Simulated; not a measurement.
Consider NiTe2 (1T sheet).

The cell holds 3 atoms: 1 Ni and 2 Te. Its edges and angles: a = 3.796 Å, b = 3.796 Å, c = 30.324 Å, α = 90.0°, β = 90.0°, γ = 120.0°. Vacuum lies along c.

```
Ni Te
1.0
     0.00000    2.68445    2.68445
     2.68445   -2.68445    0.00000
    17.50741   17.50741  -17.50741
Ni Te
1 2
Direct
  0.00000 0.00000 0.31760
  0.33333 0.66667 0.36235
  0.66667 0.33333 0.27286
```

The structure was relaxed with PBE. The structure was generated from a model, not taken from a measurement. The runs that relaxed it are not among those shown. The program's search for lower electronic states was switched off, so nothing shows that the state found is the lowest. Spin-orbit coupling is left out unless a run names it. PAW set soft_2, made with PBE.

A constrained-RPA run (non-magnetic PBE; Ni d + anion p, bands v9 to c2, 6×6×1 mesh, medium accuracy) builds 11 functions on bands 7.5 eV wide, with 18.0 electrons in the window. The bare on-site interaction is 25.0 eV and the bare J 0.86 eV.

Q: What U and J survive the screening?

On the Ni d shell, U = 7.97 eV (32 % of the bare value), U′ = 6.57 eV, J = 0.70 eV.

The parent state is non-magnetic and the interaction static (zero frequency); U depends on the window and the orbitals, so it belongs to this model alone. A window that holds the anion p bands defines a model with explicit ligands; its U belongs to that model and is not the U of DFT+U.

Measured cost: 12 min on 8 threads of Arm Neoverse V2, shared host (SCF and constrained RPA, PBE, NiTe2, 3 atoms, k-mesh 6×6×1, cutoff 420 eV, screening k-mesh 6×6×1).

[Paths, hosts, dates, memory and timing lines, banners, echoed tables and standing remarks are left out of the program output.]

[Logs are printed without paths, hosts, clocks, repeated set-up lines and the standing remarks that a program may print on its own settings, such as how far it seeks lower states.]

[Runs of the session that timed out or met a known fault of the program may be left out.]

[Hosts, paths, dates, database ids (printed as entryN), source tags and the programs' standing remarks are cut or masked in the printed files.]
